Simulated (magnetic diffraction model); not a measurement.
**MnCuAg2F6 below its ordering temperature**

Space group Fm-3m (no. 225), a = 7.7170 Å.

| site | atom | x | y | z |
| --- | --- | --- | --- | --- |
| 8c | Ag | 1/4 | 1/4 | 3/4 |
| 4b | Cu | 1/2 | 0 | 0 |
| 4a | Mn | 0 | 0 | 0 |
| 24e | F | 0.2391 | 0 | 0 |

The compound is invented for this exercise: a known structure type with other elements, its cell scaled to their sizes and not relaxed.

Only Cu and Mn are taken to order (form factors of Cu2+ and Mn2+); orders and moment sizes are assumed, and not adapted to the symmetry. Radiation: neutrons of λ = 2.41 Å, 8° to 90°; isotropic B of 0.34 Å² (Ag), 0.41 Å² (Cu), 0.34 Å² (Mn) and 0.56 Å² (F). Simulated constant-wavelength pattern: nuclear and magnetic terms add, the magnetic one as |2.695 fm × Σ f S⊥ exp(2πi Q·r) exp(−B s²)|², summed over all Q at one angle with the factor 1/(sin²θ cos θ). For collinear order S is the moment m, which repeats by lattice and centring translations R with the sign exp(−2πi k·R). Free-ion form factors, Sears's scattering lengths of 1992, no absorption; a label names one of the reflections at its angle. The strongest nuclear line in the range is 100, and lines under 0.2 are left out.

Above the ordering temperature:

| 2θ (°) | index | I |
| --- | --- | --- |
| 31.38 | (1 1 1) | 17.7 |
| 36.40 | (2 0 0) | 1.5 |
| 52.42 | (2 2 0) | 2.9 |
| 62.38 | (3 1 1) | 28.3 |
| 65.49 | (2 2 2) | 100.0 |
| 77.31 | (4 0 0) | 84.4 |
| 85.79 | (3 3 1) | 29.1 |
| 88.58 | (4 2 0) | 1.0 |

Below it (cell unchanged):

```
2θ (°)      I
 31.38   28.7
 36.40   13.1
 52.42   11.7
 62.38   33.1
 65.49  103.0
 77.31   85.7
 85.79   30.7
 88.58    4.5
```

**Question.** Find the propagation vector, then choose among these models:
A. collinear moments along [111], 0.76 μB on Cu and 4.55 μB on Mn; signs + at (1/2, 0, 0), − at (0, 0, 0)
B. collinear moments along [001], 0.76 μB on Cu and 4.55 μB on Mn; signs + at (1/2, 0, 0), − at (0, 0, 0)
C. collinear moments along [001], 0.76 μB on Cu and 4.55 μB on Mn; signs + at (1/2, 0, 0), + at (0, 0, 0)
D. collinear moments along [111], 0.76 μB on Cu and 4.55 μB on Mn; signs + at (1/2, 0, 0), + at (0, 0, 0)

No line moves, and magnetic intensity falls on nuclear lines such as the one at 36.40°, so the magnetic cell equals the chemical primitive cell: k = 0.

Magnetic intensity, observed (below minus above) and for each model:

| 2θ (°) | index | observed | A | B | C | D |
| --- | --- | --- | --- | --- | --- | --- |
| 31.38 | (1 1 1) | 11.0 | 22.3 | 22.3 | 11.0 | 11.0 |
| 36.40 | (2 0 0) | 11.6 | 5.7 | 5.7 | 11.6 | 11.6 |
| 52.42 | (2 2 0) | 8.8 | 4.1 | 4.1 | 8.8 | 8.8 |
| 62.38 | (3 1 1) | 4.8 | 10.5 | 10.5 | 4.8 | 4.8 |
| 65.49 | (2 2 2) | 3.0 | 1.4 | 1.4 | 3.0 | 3.0 |
| 77.31 | (4 0 0) | 1.3 | 0.6 | 0.6 | 1.3 | 1.3 |
| 85.79 | (3 3 1) | 1.6 | 3.8 | 3.8 | 1.6 | 1.6 |
| 88.58 | (4 2 0) | 3.5 | 1.4 | 1.4 | 3.5 | 3.5 |

Models C and D match alike on every line, so these data can't choose among them (such ties are often domains of one structure).

The structure used: k = (0 0 0), collinear moments along [111], 0.76 μB on Cu and 4.55 μB on Mn; signs + at (1/2, 0, 0), + at (0, 0, 0).

[Logs are printed without paths, hosts, clocks, repeated set-up lines and the standing remarks that a program may print on its own settings, such as how far it seeks lower states.]
